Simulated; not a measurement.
# Stack of Nb2NS2 MXene under Ta2NF2 MXene, shifted by two thirds of the diagonal in a perpendicular field

Wanted: the out-of-plane response of the stack of Nb2NS2 MXene under Ta2NF2 MXene, shifted by two thirds of the diagonal. A positive field points along +c.

Program: an electronic-structure code. Level of theory: plane-wave DFT, LDA, built-in PAW. Results are calculated unless marked as measured.

Most raw output is cut from this account.

## (1) Set-up

The cell holds 10 atoms: 2 S, 2 Nb, 2 N, 2 F and 2 Ta. Cell: a = 3.117 Å, b = 3.117 Å, c = 57.849 Å, α = 90.0°, β = 90.0°, γ = 120.0°. Regions: layer 1: Nb2NS2 MXene, 5 atoms (2 S, 2 Nb and 1 N); layer 2: Ta2NF2 MXene, 5 atoms (2 F, 2 Ta and 1 N). Vacuum lies along c.

## (2) Relaxing the slab

The starting cell is a guess, so the in-plane lattice and the atoms are relaxed first, with the slab cut off from its images along the normal.

File input.yaml:

```yaml
crystal:
  lattice:
    - [3.116828, 0.0, 0.0]
    - [-1.558414, 2.6992522272, 0.0]
    - [0.0, 0.0, 57.8491990978]
  atoms:
    - { symbol: S, position: [0.3333333333, 0.6666666667, 0.3837563933] }
    - { symbol: Nb, position: [0.6666666667, 0.3333333333, 0.4147777103], spin: 1.0 }
    - { symbol: "N", position: [0.0, 0.0, 0.4357792345] }
    - { symbol: Nb, position: [0.3333333333, 0.6666666667, 0.4567807588], spin: 1.0 }
    - { symbol: S, position: [0.6666666667, 0.3333333333, 0.4878020758] }
    - { symbol: F, position: [0.0, 0.0, 0.5370680993] }
    - { symbol: Ta, position: [0.3333333333, 0.6666666667, 0.5551393369], spin: 1.0 }
    - { symbol: "N", position: [0.6666666667, 0.3333333333, 0.576655853] }
    - { symbol: Ta, position: [0.0, 0.0, 0.5981723691], spin: 1.0 }
    - { symbol: F, position: [0.3333333333, 0.6666666667, 0.6162436067] }
  periodic: [true, true, false]
magnetization:
  spin_polarized: true
kpoints:
  mp_grid: { grid: [12, 12, 1] }
hamiltonian:
  xc: lda
scf:
  occupations: { method: fermi_dirac, width: 0.05 }
  convergence: { dr2_threshold: 1.0e-09 }
relax:
  f_tol: 0.004
  max_steps: 90
  cell: {}
output:
  write_potential: true
  write_density: true
  volumetric_format: npy
```

Run with:

```
$ dft run input.yaml --threads 4 --pin off --max-ram 12288MiB --backend cpu --events-out ev --progress --plain --runs-dir out
```

Wall time 14 min (4 threads of Intel Xeon Platinum 8375C at 2.90GHz (Ice Lake), shared host); peak memory 1.6 GiB; 52 min of CPU time.

The steps of the relaxation:

```
step  energy less that of the first step (eV)  largest force component (eV/Å)  volume (Å³)
   1                                   0.0000                          5.6595       486.69
   2                                  -1.8661                          2.8120       494.09
   3                                  -1.7680                          4.4024       512.68
   4                                  -2.2728                          0.1615       516.23
   5                                  -2.2959                          0.0842       521.95
   6                                  -2.3221                          0.0938       524.35
   7                                  -2.3321                          0.1924       524.80
   8                                  -2.3359                          0.0263       524.65
   9                                  -2.3366                          0.0206       524.58
  10                                  -2.3367                          0.0163       524.58
  11                                  -2.3367                          0.0076       524.58
  12                                  -2.3367                          0.0006       524.58
 13*                                  -2.3826                          0.0027       524.58
  14                                  -2.3826                          0.0068       525.18
  15                                  -2.3820                          0.0030       526.65
  16                                  -2.3821                          0.0017       526.52
 17*                                  -2.3835                          0.0017       526.52
```

Relaxation steps marked * repeat the geometry before them on a plane-wave basis chosen anew for their cell, so energy and pressure can jump there. Relaxation step 3 was tried and not accepted.

The run keeps the 6 symmetry operations that it works with, so distortions that break them were not tested.

```
cell as run  before  after  change
      a (Å)   3.117  3.242  +4.0 %
      b (Å)   3.117  3.242  +4.0 %
```

The atoms that moved most (Å, along periodic axes as changes of fractional coordinates times the final cell, across vacuum about the mean position):

```
atom     dx     dy      dz  length
  S1  0.000  0.000   0.665   0.665
 Ta9  0.000  0.000  -0.642   0.642
 Nb2  0.000  0.000   0.466   0.466
 F10  0.000  0.000  -0.411   0.411
  N8  0.000  0.000  -0.380   0.380
  N3  0.000  0.000   0.373   0.373
  F6  0.000  0.000  -0.302   0.302
 Nb4  0.000  0.000   0.284   0.284
```

This step gave:

```
energy at zero smearing : -32333.3699 eV
```

The lattice constant a goes from 3.117 to 3.242 Å.

## (3) Single point, field 0, start network

A sawtooth potential applies the field, turning back in the middle of the vacuum. With the dipole correction the typed value is the field outside the slab. The induced dipole is small, so the SCF threshold is tight.

The cell differs from the one that the last finished run ended in (c 57.849 → 30.373 Å).

File input.yaml:

```yaml
crystal:
  lattice:
    - [3.2418580211, 0.0, 0.0]
    - [-1.6209290105, 2.8075314017, 0.0]
    - [0.0, 0.0, 30.3728445551]
  atoms:
    - { symbol: S, position: [0.3333333333, 0.6666666667, 0.2963173233] }
    - { symbol: Nb, position: [0.6666666667, 0.3333333333, 0.3488575552] }
    - { symbol: "N", position: [0.0, 0.0, 0.3857977199] }
    - { symbol: Nb, position: [0.3333333333, 0.6666666667, 0.4228540586] }
    - { symbol: S, position: [0.6666666667, 0.3333333333, 0.4755796458] }
    - { symbol: F, position: [0.0, 0.0, 0.5564985745] }
    - { symbol: Ta, position: [0.3333333333, 0.6666666667, 0.5961334325] }
    - { symbol: "N", position: [0.6666666667, 0.3333333333, 0.6293225297] }
    - { symbol: Ta, position: [0.0, 0.0, 0.6616589614] }
    - { symbol: F, position: [0.3333333333, 0.6666666667, 0.7036826767] }
kpoints:
  mp_grid: { grid: [18, 18, 1] }
  band_path:
    path: [[0, 0, 0], [0.5, 0, 0], [0.33333333, 0.33333333, 0], [0, 0, 0]]
    npoints: 16
hamiltonian:
  xc: lda
scf:
  occupations: { method: fermi_dirac, width: 0.05 }
  convergence: { dr2_threshold: 1.0e-10 }
efield:
  axis: 3
  dipole_correction: true
  ramp_position: 0.97
  ramp_width: 0.06
  amplitude: 0
output:
  dos: { projected: true, e_range: [-6, 5] }
  bader: true
  write_potential: true
  write_density: true
  volumetric_format: npy
  elf: true
```

Wall time 84 s (4 threads); peak memory 1.1 GiB.

Numbers from this step:

```yaml
energy_at_zero_smearing: -32333.3668 eV
work_function_upper_face: 3.585 eV
work_function_lower_face: 5.590 eV
dipole_along_the_normal: 0.1009 e·Å
step_between_the_vacuum_levels: -2.006 eV
```

Running mean over a fixed 2.7 Å (it still follows the layers) of the planar mean; the ramp of the sawtooth is left out. Electron's electrostatic potential energy less the Fermi level against z:

```
z (Å)  electron's electrostatic potential energy less the Fermi level (eV)
    4                                                                 5.59
    5                                                                 5.59
    6                                                                 5.56
    7                                                                 4.87
    8                                                                0.537
    9                                                                -4.99
   10                                                                -11.5
   11                                                                -13.1
   12                                                                -14.5
   13                                                                -12.2
   14                                                                -8.91
   15                                                                -2.21
   16                                                                -1.66
   17                                                                -7.15
   18                                                                -13.2
   19                                                                -16.1
   20                                                                -13.7
   21                                                                -8.89
   22                                                                -1.43
   23                                                                 2.81
   24                                                                 3.57
   25                                                                 3.58
   26                                                                 3.58
   27                                                                 3.58
```

The density of states has structure finer than the step of the table below, so its rows give means over 0.25 eV, whole bins alone (the curve runs from -6 to 1.83 eV). Peaks (eV: height): -4.870: 10.5, -2.720: 11.2, 0.890: 10.2, 1.200: 12.1, 1.330: 10.9, 1.610: 11.0, 1.750: 11.9.

The density of states by energy, zero at the Fermi level; means over each step:

```
energy (eV)  density of states (states/eV a cell)
      -5.75                                  1.74
      -5.50                                 0.511
      -5.25                                  3.26
      -5.00                                  5.21
      -4.75                                  3.03
      -4.50                                  1.14
      -4.25                                  3.38
      -4.00                                  2.80
      -3.75                                  4.56
      -3.50                                  4.26
      -3.25                                  5.52
      -3.00                                  6.20
      -2.75                                  7.06
      -2.50                                  5.43
      -2.25                                  2.86
      -2.00                                  4.12
      -1.75                                  3.55
      -1.50                                  2.56
      -1.25                                  2.99
      -1.00                                  1.98
      -0.75                                  1.47
      -0.50                                  3.21
      -0.25                                  3.98
       0.00                                  3.27
       0.25                                  3.95
       0.50                                  2.96
       0.75                                  3.27
       1.00                                  6.10
       1.25                                  8.20
       1.50                                  7.24
```

Projected DOS per atom over height of the atomic layer and energy from the Fermi level. Layers: S Nb N Nb S F Ta N Ta F from below.

Values in states/eV, 22 rows by 10 columns, each cell a mean:
```
0.20 1.14 0.23 1.13 0.21 0.17 1.96 0.18 2.02 0.16
0.25 1.94 0.55 1.94 0.21 0.09 1.03 0.14 1.22 0.12
0.18 1.27 0.44 1.25 0.16 0.09 0.77 0.16 1.00 0.12
0.14 0.54 0.11 0.59 0.15 0.03 0.53 0.13 0.50 0.03
0.17 0.51 0.10 0.56 0.17 0.04 0.96 0.21 0.93 0.04
0.22 0.50 0.09 0.55 0.21 0.05 0.82 0.13 0.88 0.05
0.30 0.43 0.12 0.46 0.30 0.04 0.66 0.10 0.71 0.05
0.15 0.20 0.07 0.21 0.13 0.03 0.40 0.04 0.41 0.03
0.36 0.46 0.13 0.50 0.30 0.04 0.42 0.03 0.42 0.03
0.37 0.35 0.12 0.37 0.31 0.04 0.44 0.03 0.44 0.04
0.85 0.47 0.21 0.40 0.63 0.05 0.72 0.03 0.71 0.04
0.88 0.45 0.11 0.38 0.52 0.02 0.32 0.02 0.32 0.02
1.86 0.83 0.24 0.80 1.54 0.06 0.47 0.04 0.46 0.05
1.23 0.57 0.21 0.62 1.50 0.13 0.77 0.05 0.77 0.10
1.15 0.56 0.15 0.52 1.34 0.08 0.47 0.02 0.47 0.06
1.04 0.54 0.15 0.46 1.03 0.09 0.52 0.01 0.51 0.06
0.64 0.49 0.13 0.58 0.99 0.03 0.06 0.00 0.06 0.01
0.50 0.48 0.07 0.47 0.54 0.01 0.00 0.00 0.00 0.00
1.16 0.63 0.27 0.50 0.82 0.02 0.00 0.00 0.00 0.00
0.93 0.72 0.30 0.85 1.29 0.04 0.01 0.00 0.00 0.00
0.22 0.15 0.08 0.15 0.33 0.01 0.00 0.00 0.00 0.00
0.09 0.31 1.27 0.32 0.11 0.00 0.00 0.00 0.00 0.00
```
Columns: height of the atomic layer (Å) from 9 to 21.4 (not evenly spaced); rows upwards: energy from the Fermi level (eV) from -5.96 to 1.78.

The electronic bands at the labelled points (eV, zero at the Fermi level):

```
  point  band 41  band 42  band 43  band 44  band 45  band 46  band 47  band 48
      Γ    -1.47    -1.47    -0.75    -0.75    -0.62    -0.39     0.04     0.71
halfway    -2.07    -1.98    -1.28    -0.46     0.11     0.43     0.86     1.07
      M    -2.49    -2.02     0.37     0.39     0.85     1.20     1.32     1.53
halfway    -2.96    -1.42    -0.61    -0.33     0.89     0.91     1.61     2.03
      K    -1.62    -1.52    -1.52    -0.22    -0.15     0.33     2.07     2.19
halfway    -2.52    -2.02    -1.15    -0.76     0.29     1.06     1.20     1.34
      Γ    -1.47    -1.47    -0.75    -0.75    -0.62    -0.39     0.04     0.71
```

Valence density in the ca plane at fractional y = 0.667, with atoms of S and Nb and Ta and F within 0.2 Å of it. It is the smooth field of the valence electrons, not physical close to the nuclei.

Ten steps, logarithmic in the rise over the least value, from '0' (0.0 e/Å³) to '9' (4.9 e/Å³), each cell a mean:
```
00000000000000123334555554433455542123443345
00000000000000123334565554433455542123443345
00000000000001344544444444555444432112334555
00000000000012466665433346887543321111357887
00000000000013565665433358999743211001369998
00000000000013565665433358999743211001379999
00000000000013566665433346898643321111358987
00000000000001345554444445565444432112345665
```
Columns run along c (16.0 Å, from fractional 0.10 to 0.63 of the cell), rows up along a (3.2 Å). Atoms in or near the plane, at fractional coordinates: S at (0.30, 0.33), Nb at (0.42, 0.33), Ta at (0.60, 0.33).

ELF in the ca plane at fractional y = 0.667, with atoms of S and Nb and Ta and F within 0.2 Å of it. It is the smooth field of the valence electrons, not physical close to the nuclei.

Values, 5 rows by 16 columns, each cell a mean:
```
0.00 0.00 0.00 0.00 0.03 0.17 0.25 0.26 0.34 0.35 0.39 0.77 0.44 0.23 0.24 0.29
0.00 0.00 0.00 0.01 0.19 0.56 0.56 0.22 0.29 0.27 0.32 0.67 0.35 0.14 0.18 0.27
0.00 0.00 0.00 0.08 0.62 0.82 0.64 0.36 0.21 0.57 0.54 0.25 0.09 0.05 0.46 0.55
0.00 0.00 0.00 0.10 0.68 0.77 0.48 0.42 0.21 0.57 0.56 0.14 0.04 0.05 0.53 0.48
0.00 0.00 0.00 0.03 0.38 0.77 0.73 0.23 0.25 0.36 0.36 0.52 0.24 0.09 0.24 0.38
```
Columns run along c (16.0 Å, from fractional 0.10 to 0.63 of the cell), rows up along a (3.2 Å). Atoms in or near the plane, at fractional coordinates: S at (0.30, 0.33), Nb at (0.42, 0.33), Ta at (0.60, 0.33).

Electrostatic potential energy in the ca plane at fractional y = 0.667, with atoms of S and Nb and Ta and F within 0.2 Å of it. With pseudopotentials it is smooth inside the atoms' cores, unlike the true potential.

Values in eV, 5 rows by 16 columns, each cell a mean:
```
  9   6  -4  -9   2   3   1   3   8   5   2   0 -12  -1   7   9
  8   1  -2  -4   0  -7   2   5   8   3  -7  -2  -6   1   7   9
  0 -29  -4   3 -18 -50  -4   8   8  -6 -46 -15   3 -16  -5   9
 -3 -31  -6   4 -24 -58  -7   8   8  -8 -55 -20   4 -25 -12   9
  6 -10   0   0  -5 -22   1   7   8   0 -20  -5  -2  -1   6   9
```
Columns run along c (16.0 Å, from fractional 0.25 to 0.78 of the cell; values clipped at the 3rd and 97th percentile), rows up along a (3.2 Å). Atoms in or near the plane, at fractional coordinates: S at (0.30, 0.33), Nb at (0.42, 0.33), Ta at (0.60, 0.33), F at (0.70, 0.33).

The work function of the upper face is 3.58 eV.

## (4) Single point, field 0.1 V/Å

input.yaml: that of step 3 with these lines changed.

```diff
@@ -29,8 +29,6 @@
   dipole_correction: true
-  ramp_position: 0.97
-  ramp_width: 0.06
-  amplitude: 0
+  ramp_position: 0.943
+  ramp_width: 0.0981
+  amplitude: 0.1
 output:
-  dos: { projected: true, e_range: [-6, 5] }
-  bader: true
   write_potential: true
@@ -38,2 +36 @@
   volumetric_format: npy
-  elf: true
```

The job ended after 46 s (4 threads; peak memory 1.1 GiB; 2.8 min of CPU time).

The dipole is 0.170 e·Å, 0.0687 e·Å from its value without field.

## (5) Atoms held, field -0.1 V/Å

input.yaml: that of step 4 with these lines changed.

```diff
@@ -31,3 +31,3 @@
   ramp_width: 0.0981
-  amplitude: 0.1
+  amplitude: -0.1
 output:
```

The job ended after 45 s (4 threads; peak memory 1.1 GiB).

The dipole is 0.0321 e·Å, -0.0688 e·Å from its value without field.

## (6) Atoms held, field 0.5 V/Å

input.yaml: that of step 5 with these lines changed.

```diff
@@ -29,5 +29,5 @@
   dipole_correction: true
-  ramp_position: 0.943
-  ramp_width: 0.0981
-  amplitude: -0.1
+  ramp_position: 0.8893
+  ramp_width: 0.2057
+  amplitude: 0.5
 output:
```

The job ended after 47 s (4 threads; peak memory 1.1 GiB; 2.8 min of CPU time).

The dipole is 0.444 e·Å, 0.343 e·Å from its value without field.

## (7) Single point, field -0.3 V/Å

input.yaml: that of step 6 with these lines changed.

```diff
@@ -29,6 +29,8 @@
   dipole_correction: true
-  ramp_position: 0.8893
-  ramp_width: 0.2057
-  amplitude: 0.5
+  ramp_position: 0.9407
+  ramp_width: 0.1028
+  amplitude: -0.3
 output:
+  dos: { projected: true, e_range: [-6, 5] }
+  bader: true
   write_potential: true
@@ -36 +38,2 @@
   volumetric_format: npy
+  elf: true
```

It took 89 s on 4 threads; peak memory 1.1 GiB.

The dipole is -0.106 e·Å, -0.207 e·Å from its value without field.

[end of part 1 of 2]

[Logs are printed without paths, hosts, clocks, repeated set-up lines and the standing remarks that a program may print on its own settings, such as how far it seeks lower states.]

[Hosts, paths, dates, database ids (printed as entryN), source tags and the programs' standing remarks are cut or masked in the printed files.]

[Maps of the electrostatic potential energy from the program leave out the sawtooth potential of an applied field or a dipole correction, so their vacuum need not be flat; planar profiles and work functions include it.]

[The density of states shown here was stored with 400 of the rows of the run's finer table, so its peaks can read low, often by over a quarter, or be missed, and its means over a window can be off by a tenth or more.]
